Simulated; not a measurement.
# H2O on Nb(110), hollow start, 2x2 cell: work function, bands and core levels, part 3 of 6

Wanted: core-level shifts and unfolded surface bands for H2O on Nb(110), hollow start, 2x2 cell.

DFT, PBE, plane-wave PAW, default files, scalar-relativistic.

So far, work function, upper face (eV): step 2 (the clean face) 4.48; step 3 (relaxation) 3.43.

## (4) Layer-resolved bands, DOS and potential

The main run: bands along the zone's path, each state's share in the top and middle regions, the DOS and the planar potential. The cell holds 4 small cells, so the bands are unfolded.

File input.yaml:

```yaml
crystal:
  lattice:
    - [6.62, 0.0, 0.0]
    - [3.31, 4.6810468915, 0.0]
    - [0.0, 0.0, 23.7215703372]
  atoms:
    - { symbol: H, position: [0.0389270325, 0.6474116922, 0.7217326499] }
    - { symbol: H, position: [-0.1908299535, 0.634342023, 0.7211219062] }
    - { symbol: O, position: [-0.0117491372, 0.5196214624, 0.7143918494] }
    - { symbol: Nb, position: [9.71824e-05, 0.0004528462, 0.6066145922] }
    - { symbol: Nb, position: [0.4991633636, 0.0006052894, 0.6066316084] }
    - { symbol: Nb, position: [0.0012644689, 0.4974057842, 0.6147209763] }
    - { symbol: Nb, position: [0.4985009882, 0.5026316474, 0.607190178] }
    - { symbol: Nb, position: [0.7487569721, 0.5003148754, 0.5139775822] }
    - { symbol: Nb, position: [0.250955559, 0.5002817148, 0.5139389449] }
    - { symbol: Nb, position: [0.7519166081, -0.0039191322, 0.513445162] }
    - { symbol: Nb, position: [0.2481211817, 0.0037129034, 0.5132610738] }
    - { symbol: Nb, position: [0.0, 0.0, 0.414834402] }
    - { symbol: Nb, position: [0.5, 0.0, 0.414834402] }
    - { symbol: Nb, position: [0.0, 0.5, 0.414834402] }
    - { symbol: Nb, position: [0.5, 0.5, 0.414834402] }
    - { symbol: Nb, position: [0.75, 0.5, 0.316167939] }
    - { symbol: Nb, position: [0.25, 0.5, 0.316167939] }
    - { symbol: Nb, position: [0.75, 0.0, 0.316167939] }
    - { symbol: Nb, position: [0.25, 0.0, 0.316167939] }
kpoints:
  mp_grid: { grid: [8, 8, 1] }
scf:
  occupations: { method: fermi_dirac, width: 0.05 }
  n_extra_bands: 21
hamiltonian:
  xc: pbe
  pseudopotentials: { kind: paw }
output:
  forces: true
  write_potential: true
  volumetric_format: []
  efg: { contact_densities: true }
  dos:
    projected:
      site_lists:
        adsorbate: [0, 1, 2]
        layer_1: [3, 4, 5, 6]
        layer_2: [7, 8, 9, 10]
        layer_3: [11, 12, 13, 14]
        other_layers: [15, 16, 17, 18]
    de: 0.05
    e_range: [-30, 12]
    method: { smearing: { sigma: 0.15, scheme: gaussian } }
  eigenstates:
    kpoints:
      - [0.0, 0.0, 0.0]
      - [-0.125, 0.0, 0.0]
      - [-0.25, 0.0, 0.0]
      - [-0.375, 0.0, 0.0]
      - [0.5, 0.0, 0.0]
      - [0.375, 0.0, 0.0]
      # [... 26 more points ...]
      - [-0.14285714, 0.14285714, 0.0]
      - [-0.07142857, 0.07142857, 0.0]
    e_range: [-8.0, 4.0]
    unfold:
      supercell_matrix: [[2, 0, 0], [0, 2, 0], [0, 0, 1]]
      layers:
        axis: 3
        edges: [0.147545, 0.437153, 0.437253, 0.560483, 0.560583, 0.890354]
efield:
  axis: 3
  dipole_correction: true
```

Launch:

```console
$ dft run input.yaml --threads 8 --pin off --max-ram 20480MiB --backend cpu --events-out ev --progress --plain --runs-dir out
```

Numbers of over 12 decimals in the logs are rounded to 6 here.

What it wrote:

```text
[...]
Nb: output.efg is read without spin–orbit coupling, which moves field gradients at and beside such atoms by some per cent and up to a factor of two; PAW files take it under magnetization.noncollinear and magnetization.spin_orbit
[...]
Crystal: 19 atoms, lattice volume = 735.097 Å³
Basis set: ecut = 420 eV, 14383 PW (Γ), exchange–correlation on 90×80×320 points (8 copies of the dense FFT grid, shifted against one another)
Bands: 129, of which v1, the nominal top of the filled ones, is band 108 counted from 1 (107 counted from 0)
Symmetry: 1 space group operations
[...]
k-points: 34 of 64 (time reversal used)
[...]
SCF iter   1: F=—  HF=-73428.520365 eV  |F-HF|=—  |Δ(HF+E_count)|=         —  Δρ=8.49e-3  dr2=1.12e1  ethr=1.77e-3  p=0.270 e·Å  D=6.64e-2 V/Å  ΔV_dip=-1.57 eV  dr2_dipole=3.11e0  V_vac-E_F(+/−)=3.37/4.94 eV  ⟨swp⟩=8.4  Hψ=18521  notcnv=0  defer=45
[...]
SCF iter   9: F=-73428.213815 eV  HF=-73428.213815 eV  |F-HF|=3.35e-10  |Δ(HF+E_count)|=   5.83e-8  Δρ=8.39e-7  dr2=1.31e-8  ethr=4.63e-11  p=0.191 e·Å  D=4.70e-2 V/Å  ΔV_dip=-1.12 eV  dr2_dipole=3.28e-10  V_vac-E_F(+/−)=3.42/4.54 eV  ⟨swp⟩=25.6  Hψ=35546  notcnv=0
WARN: efield: at this solve's end the planar-averaged density reaches 2.08e-5 e/Å³ inside the ramp window [0.9268, 0.1111] (bound 1e-5 e/Å³); the window's nearer edge stands 4.86 Å from this solve's nearest atom along the axis. Its work functions, free energy, forces, stress, dipole, levels and responses can be off, and this figure does not tell by how much. A short vacuum, a low `basis.ecutwfc` or `basis.ecutrho_ratio` and negative occupations (`scf.occupations.method`) can put density there. See the manual's quickstart, § The vacuum guard
SCF 1 converged in 9 iterations: F = -73428.213815 eV  dr2 = 1.31e-8
[...]
efield: sawtooth ramp at fractional position 0.9690 (kept from the solve that this one continues, or follows in the run), width 0.1000; the density the first Hamiltonian is built on has a dipole p = 0.191 e·Å; the dipole correction subtracts the counter field D = 4.70e-2 V/Å, which shifts the + side's vacuum level by -1.12 eV against the − side's; the planar-averaged density in the ramp window peaks in size at 2.1e-5 e/Å³
[...]
SCF converged after 9 iterations
Free energy (F): -73428.213815 eV
[...]
Internal energy: -73428.035370 eV  (E = F + TS)
E sigma→0 (E₀):  -73428.124592 eV
Entropy (-TS):   -0.178445 eV (-9.392 meV/atom)
Fermi energy:    4.938667 eV
Dipole field:    D = 0.047037 V/Å  (p = 0.191081 e·Å, saw-weighted, corrected)
Work function:   Φ+ = 3.4211 eV   Φ− = 4.5366 eV
[...]
Vacuum region:   at the solve's end the planar-averaged density reaches 2.08e-5 e/Å³ inside the ramp window [0.9268, 0.1111] (bound 1e-5 e/Å³)
[...]
--- Forces (eV/Å), atoms counted from 1 ---
  atom   1  H     -0.00328335    -0.01413846    -0.00244392
  atom   2  H     -0.01414766    -0.00300331     0.00061857
  atom   3  O      0.01514693     0.01696646     0.00154570
  atom   4  Nb    -0.00128715     0.00431769    -0.00321019
  atom   5  Nb     0.00094416     0.00138521    -0.00093047
  atom   6  Nb     0.00321158    -0.00485954    -0.01316263
  atom   7  Nb     0.00144572    -0.01174337    -0.07904260
  atom   8  Nb    -0.00073004    -0.00692366     0.03521848
  atom   9  Nb    -0.00340782    -0.00667508     0.03750157
  atom  10  Nb     0.00103254     0.01286002     0.02856633
  atom  11  Nb     0.00060056     0.00292105     0.02370307
  atom  12  Nb    -0.01027855     0.00389390    -0.42119055
  atom  13  Nb     0.00925202     0.00354491    -0.42129182
  atom  14  Nb     0.00012511    -0.00113964    -0.39439036
  atom  15  Nb     0.00187212     0.00338882    -0.52921249
  atom  16  Nb    -0.02803434     0.00118514     0.45841162
  atom  17  Nb     0.02706472     0.00105282     0.45805895
  atom  18  Nb     0.00005819    -0.04258075     0.41691755
  atom  19  Nb     0.00041486     0.03954138     0.40433219
  max |Σ_I F_I| component: 6.43e-6 eV/Å
--- PAW observables at the nuclei: V_zz in 10²¹ V/m², potentials from the cell's mean, atoms counted from 1 ---
  atom   1  H  V_zz =    +3.855059   η = 0.0967   by run symmetry: allowed
            electrostatic potential = -35.416390 V   contact ρ = 2.952138 e/Å³
  atom   2  H  V_zz =    +3.851628   η = 0.0972   by run symmetry: allowed
            electrostatic potential = -35.422846 V   contact ρ = 2.951504 e/Å³
  atom   3  O  V_zz =   -13.143621   η = 0.8906   by run symmetry: allowed
            electrostatic potential = -616.931152 V   contact ρ = 2156.556327 e/Å³
  atom   4  Nb V_zz =    +4.916856   η = 0.8872   by run symmetry: allowed
            electrostatic potential = -6130.428630 V   contact ρ = 540926.058568 e/Å³
  atom   5  Nb V_zz =    +4.986827   η = 0.8684   by run symmetry: allowed
            electrostatic potential = -6130.426798 V   contact ρ = 540926.037849 e/Å³
  atom   6  Nb V_zz =    +7.190149   η = 0.0300   by run symmetry: allowed
            electrostatic potential = -6130.161767 V   contact ρ = 540920.173591 e/Å³
  atom   7  Nb V_zz =    -6.212018   η = 0.2867   by run symmetry: allowed
            electrostatic potential = -6130.450537 V   contact ρ = 540925.688277 e/Å³
  atom   8  Nb V_zz =    +2.693802   η = 0.3365   by run symmetry: allowed
            electrostatic potential = -6130.822801 V   contact ρ = 540926.425846 e/Å³
  atom   9  Nb V_zz =    +2.703615   η = 0.3435   by run symmetry: allowed
            electrostatic potential = -6130.823279 V   contact ρ = 540926.439419 e/Å³
  atom  10  Nb V_zz =    +2.989108   η = 0.2848   by run symmetry: allowed
            electrostatic potential = -6130.881578 V   contact ρ = 540926.825079 e/Å³
  atom  11  Nb V_zz =    +2.860956   η = 0.2123   by run symmetry: allowed
            electrostatic potential = -6130.889049 V   contact ρ = 540926.900828 e/Å³
  atom  12  Nb V_zz =    +2.321134   η = 0.2529   by run symmetry: allowed
            electrostatic potential = -6130.771358 V   contact ρ = 540925.495015 e/Å³
  atom  13  Nb V_zz =    +2.320962   η = 0.2465   by run symmetry: allowed
            electrostatic potential = -6130.771307 V   contact ρ = 540925.494155 e/Å³
  atom  14  Nb V_zz =    +2.488567   η = 0.4171   by run symmetry: allowed
            electrostatic potential = -6130.751248 V   contact ρ = 540925.508844 e/Å³
  atom  15  Nb V_zz =    +2.604621   η = 0.4105   by run symmetry: allowed
            electrostatic potential = -6130.776083 V   contact ρ = 540925.777022 e/Å³
  atom  16  Nb V_zz =    -5.549252   η = 0.2433   by run symmetry: allowed
            electrostatic potential = -6130.288504 V   contact ρ = 540924.405634 e/Å³
  atom  17  Nb V_zz =    -5.553085   η = 0.2438   by run symmetry: allowed
            electrostatic potential = -6130.288480 V   contact ρ = 540924.411850 e/Å³
  atom  18  Nb V_zz =    -5.799112   η = 0.2785   by run symmetry: allowed
            electrostatic potential = -6130.279962 V   contact ρ = 540924.338407 e/Å³
  atom  19  Nb V_zz =    -5.801829   η = 0.2746   by run symmetry: allowed
            electrostatic potential = -6130.279101 V   contact ρ = 540924.362974 e/Å³
--- Band table (eV; the first three rows and the last of 34) ---
  k-point 0: bands = [... 104 lower, 5.1104, 5.1306, 5.1402, 5.2355, 5.5008, 5.5347, 6.4342, 6.4761, ... 17 higher]
  k-point 1: bands = [... 104 lower, 5.1126, 5.1190, 5.1847, 5.2119, 5.3784, 5.4527, 6.0189, 6.0499, ... 17 higher]
  k-point 2: bands = [... 104 lower, 4.9841, 5.0066, 5.0082, 5.0771, 5.2916, 5.3023, 5.3972, 5.4835, ... 17 higher]
  k-point 33: bands = [... 104 lower, 4.5326, 4.5732, 4.6071, 4.6427, 4.6929, 4.7039, 5.0398, 5.1531, ... 17 higher]
```

Elapsed: 61 s, on 8 threads of Intel Xeon 6975P-C (Granite Rapids), shared host; peak memory 5.9 GiB; 7.9 min of CPU time.

This step gave:

| Quantity | Value |
| --- | --- |
| free energy | -73428.2138 eV |
| energy at zero smearing | -73428.1246 eV |
| smearing term TS | 0.1784 eV |
| Fermi energy | 4.939 eV |
| share of occupied states in no projected shell | 0.0077 of the occupied states in the window |
| DOS at the Fermi level | 22.05 states/eV/cell |
| work function, upper face | 3.421 eV |
| work function, lower face | 4.537 eV |

A(k,E), total over k along the path and E. Zero: Fermi level.

Ten even steps from '_' (0.06 eV⁻¹) to '@' (6.04 eV⁻¹), each cell a mean:
```
==::__--..::====****==::====....::..----==++------..__::--==
..::__::--::::--**++::::__..::__::--::::::==--::::::..--::..
..::....======++**++--..__..--__..++====++::....--++++::::..
==::--..==**##@@%%**--....--::--::==######--::--++::--==--==
..--==****++++##@@::..::::::--++****++++##@@++++--::::==--..
__..++@@##**++++**==::::::__::##%%****++++####==::--++++..__
::--++++==----------==::..::==**++==----==++**++--++**====::
%%%%++==------::__::....==%%##==--------::::++##**++++++**%%
::::..........____--::....::............__..--==**####++--::
::::--::________..==++--::::::--::________::==++******====::
====----::______--==++++======----..______==--====::..----==
--==--::--::..----..++**++--==--::--....--..::..______..----
--::::::::--==--..::..--==--::::::::====::::..__________..::
______::......::..____________....::....::..________________
________..::::....______________....::::....________________
________....__..__________________..____::__________________
__________::::..__________________..::::..__________________
__________....______________________....____________________
____________________________________________________________
____________________________________________________________
____________________________________________________________
____________________________________________________________
```
Columns: k along the path (Å⁻¹) from 0 to 5.89 (not evenly spaced); rows upwards: E (eV) from -7.7 to 1.71.

A(k,E), top over k along the path and E. Zero: Fermi level.

Ten even steps from '0' (0.03 eV⁻¹) to '9' (1.50 eV⁻¹), each cell a mean:
```
631413466753552231446744321356
131242248622123133222544343341
132144447641014125446321487431
324246589852232434667423735734
135765578322223676557956444531
126988877422212897887886246511
245554343432125555345566467442
864344421311386434442268644458
111111100331111111110134565522
233200001454323310000244555453
654420003456565441000423321235
333231023135433323103210000023
211224431102421122442200000002
000122221000000012223000000000
000012310000000001331100000000
000011110000000001011000000000
111122221111111112222111111111
111112211111111111221111111111
000000000000000000000000000000
000000000000000000000000000000
111111111112211111111111111111
111000001111100000000111111110
```
Columns: k along the path (Å⁻¹) from 0 to 5.89 (not evenly spaced); rows upwards: E (eV) from -7.7 to 1.71.

A(k,E), middle over k along the path and E. Zero: Fermi level.

Values in eV⁻¹, 12 rows by 16 columns, each cell a mean:
```
0.30 0.20 0.38 0.55 0.88 0.52 0.35 0.26 0.25 0.41 0.55 0.55 0.32 0.29 0.30 0.34
0.41 0.23 0.84 1.27 1.07 0.45 0.17 0.41 0.24 0.96 1.24 0.54 0.35 0.26 0.32 0.40
0.52 0.96 1.08 0.90 1.25 0.35 0.33 0.58 1.05 1.05 0.98 1.35 0.70 0.44 0.58 0.57
0.60 1.11 0.64 0.38 0.69 0.78 0.61 0.68 1.10 0.55 0.42 0.87 0.80 0.76 0.98 0.60
0.95 0.51 0.42 0.40 0.23 0.42 0.44 0.89 0.45 0.42 0.36 0.34 1.01 1.37 1.26 0.98
0.42 0.54 0.29 0.08 0.50 1.04 0.53 0.42 0.56 0.20 0.09 0.55 1.20 1.19 0.96 0.50
0.95 0.66 0.51 0.55 0.48 0.77 1.31 0.95 0.54 0.56 0.55 0.46 0.28 0.12 0.20 0.87
0.11 0.27 0.29 0.32 0.31 0.09 0.16 0.11 0.32 0.27 0.31 0.31 0.04 0.04 0.04 0.09
0.03 0.04 0.34 0.27 0.21 0.03 0.04 0.03 0.08 0.34 0.30 0.15 0.02 0.02 0.02 0.03
0.02 0.02 0.11 0.30 0.04 0.02 0.02 0.02 0.02 0.16 0.26 0.03 0.01 0.01 0.01 0.02
0.01 0.01 0.02 0.03 0.01 0.01 0.01 0.01 0.01 0.02 0.03 0.01 0.01 0.01 0.01 0.01
0.01 0.01 0.01 0.01 0.01 0.01 0.01 0.01 0.01 0.01 0.01 0.01 0.01 0.01 0.01 0.01
```
Columns: k along the path (Å⁻¹) from 0 to 5.89 (not evenly spaced); rows upwards: E (eV) from -7.7 to 1.71.

A(k,E), bottom over k along the path and E. Zero: Fermi level.

Values in eV⁻¹, 12 rows by 16 columns, each cell a mean:
```
0.75 0.49 0.62 0.91 1.78 1.22 0.80 0.65 0.57 0.64 0.96 1.34 1.04 0.63 0.66 0.89
0.59 0.45 1.10 1.34 2.00 1.27 0.28 0.67 0.41 1.20 1.37 0.86 0.65 1.23 1.20 0.60
0.65 1.56 1.89 1.93 2.24 0.69 0.67 0.72 1.76 1.91 2.00 2.32 1.34 0.90 1.15 0.69
0.86 1.73 1.45 1.09 0.98 0.88 0.63 0.99 1.81 1.33 1.11 1.47 1.69 1.37 1.52 0.88
1.30 0.66 0.47 0.47 0.31 0.77 0.56 1.21 0.56 0.49 0.43 0.46 1.44 1.83 1.67 1.37
1.14 0.99 0.44 0.12 0.71 1.51 1.34 1.12 0.94 0.30 0.14 0.75 1.17 1.04 0.87 1.15
0.87 0.78 0.79 0.81 0.71 0.74 1.35 0.87 0.73 0.83 0.82 0.68 0.24 0.12 0.17 0.76
0.11 0.24 0.53 0.63 0.42 0.09 0.16 0.11 0.32 0.56 0.62 0.37 0.05 0.04 0.04 0.09
0.03 0.04 0.36 0.41 0.21 0.03 0.04 0.03 0.09 0.39 0.41 0.15 0.03 0.02 0.02 0.03
0.02 0.02 0.10 0.27 0.04 0.02 0.02 0.02 0.02 0.14 0.24 0.03 0.02 0.01 0.01 0.02
0.01 0.01 0.02 0.03 0.02 0.01 0.01 0.01 0.01 0.03 0.03 0.02 0.01 0.01 0.01 0.01
0.01 0.01 0.01 0.02 0.01 0.01 0.01 0.01 0.01 0.01 0.02 0.01 0.01 0.01 0.01 0.01
```
Columns: k along the path (Å⁻¹) from 0 to 5.89 (not evenly spaced); rows upwards: E (eV) from -7.7 to 1.71.

Peaks of A(k,E) at the labelled points: for each region the eleven nearest the zero at most, each over 6 % of that point's highest, less those above the energy where the solved bands run out; weight and spread sum the levels within three half widths or 0.3 eV, so near peaks share levels. Peaks of the spectral function, the first 40 of 140 rows:

```csv
point,weight on,E (eV),A (1/eV),weight near the peak,rms spread of levels (eV)
"(½,0)",total,-7.26,0.549,0.247,0
"(½,0)",total,-3.44,4.36,2.004,0.032
"(½,0)",total,-2.68,4.499,1.999,0.031
"(½,0)",total,-1.54,6.272,3.966,0.094
"(½,0)",total,0.18,3.821,1.96,0.089
"(½,0)",total,1.66,3.792,1.997,0.077
"(½,0)",top,-7.26,0.533,0.247,0
"(½,0)",top,-5.66,0.329,0.233,0.142
"(½,0)",top,-5.42,0.313,0.233,0.142
"(½,0)",top,-3.44,0.792,0.351,0.051
"(½,0)",top,-2.7,1.487,0.682,0.034
"(½,0)",top,-1.42,1.722,0.911,0.077
"(½,0)",top,-0.54,0.197,0.053,0.149
"(½,0)",top,0.18,0.916,0.468,0.097
"(½,0)",top,1.64,1.394,0.751,0.084
"(½,0)",middle,-3.44,1.95,0.924,0.027
"(½,0)",middle,-2.68,0.694,0.271,0.034
"(½,0)",middle,-1.58,2.177,1.298,0.093
"(½,0)",middle,0.18,1.296,0.691,0.093
"(½,0)",middle,1.66,0.656,0.336,0.078
"(½,0)",bottom,-3.42,1.616,0.727,0.027
"(½,0)",bottom,-2.68,2.322,1.045,0.027
"(½,0)",bottom,-1.56,2.929,1.755,0.089
"(½,0)",bottom,0.18,1.607,0.8,0.078
"(½,0)",bottom,1.66,1.743,0.909,0.071
Γ,total,-5.66,1.73,1.289,0.142
Γ,total,-5.42,1.82,1.289,0.142
Γ,total,-4.54,2.261,0.958,0
Γ,total,-3.72,3.926,1.997,0.06
Γ,total,-1.62,2.646,2.044,0.187
Γ,total,-1.24,2.794,2.044,0.187
Γ,total,-0.54,5.075,2.8,0.101
Γ,total,0.16,4.762,4.034,0.217
Γ,total,0.58,4.674,3.115,0.181
Γ,total,1.54,3.218,2.013,0.123
Γ,top,-4.54,0.805,0.35,0
Γ,top,-3.76,1.018,0.48,0.065
Γ,top,-1.6,0.725,0.588,0.182
Γ,top,-1.24,0.846,0.588,0.182
Γ,top,-0.54,1.947,0.991,0.086
```

The DOS has structure finer than the step of the table below, so its rows give means over 1 eV, whole bins alone (the curve runs from -30.0 to 1.43 eV). Peaks (eV: height): total -7.3: 7.25, -2.7: 23.3, -1.4: 31.5, -0.4: 28.0; Nb 4d -2.6: 19.2, -1.4: 30.3; Nb 5s -3.4: 4.92, -0.5: 2.92; O 2p -10.6: 5.05, -7.3: 5.74, -5.6: 5.84; Nb 5p* -2.4: 0.465, 0.1: 1.20, 1.1: 1.33.

* holds the states left over by the projection beside any projected weight of its own. Table of DOS by E, zero at the Fermi level; means over each step; 7 of 8 lines; values in states/eV/cell:

```csv
E (eV),total,Nb 4d,Nb 5s,O 2p,Nb 5p*,H 1s,O 2s
-29,0.0559,1.4e-4,5.2e-5,0,0,0,0
-28,0,0,0,0,0,0,0
-27,0,0,0,0,0,0,0
-26,0,0,0,0,0,0,0
-25,0,0,0,0,0,0,0
-24,0,0,0,0,0,0,0
-23,1.99,0.0190,0.0127,0.0588,0.00802,0.451,1.42
-22,0.0103,9.8e-5,6.6e-5,3.0e-4,4.2e-5,0.00233,0.00736
-21,0,0,0,0,0,0,0
-20,0,0,0,0,0,0,0
-19,0,0,0,0,0,0,0
-18,0,0,0,0,0,0,0
-17,0,0,0,0,0,0,0
-16,0,0,0,0,0,0,0
-15,0,0,0,0,0,0,0
-14,0,0,0,0,0,0,0
-13,0,0,0,0,0,0,0
-12,0,0,0,0,0,0,0
-11,1.50,0.0105,8.4e-4,1.05,0.0294,0.410,0
-10,0.503,0.00352,2.8e-4,0.351,0.00989,0.138,0
-9,0,0,0,0,0,0,0
-8,0.0677,0.00244,0.00142,0.0537,7.5e-4,0.00399,0.00544
-7,1.93,0.0697,0.0403,1.53,0.0214,0.114,0.155
-6,1.38,0.0622,0.155,1.13,0.0132,8.1e-4,0.0188
-5,1.70,0.0639,0.960,0.638,0.0321,4.2e-4,0.00914
-4,3.39,0.968,2.29,0.0283,0.0988,8.1e-4,0.00110
-3,17.9,13.6,3.94,0.0289,0.325,0.00309,0.00266
-2,18.1,16.5,1.28,0.0233,0.350,0.00340,0.00185
-1,26.5,24.5,1.29,0.0482,0.576,0.0347,0.0139
0,22.0,18.6,2.34,0.0479,0.980,0.0630,0.0233
```

[end of part 3 of 6]

[Logs are printed without paths, hosts, clocks, repeated set-up lines and the standing remarks that a program may print on its own settings, such as how far it seeks lower states.]

[Hosts, paths, dates, database ids (printed as entryN), source tags and the programs' standing remarks are cut or masked in the printed files.]

[Maps of the electrostatic potential energy from the program leave out the sawtooth potential of an applied field or a dipole correction, so their vacuum need not be flat; work functions include it.]
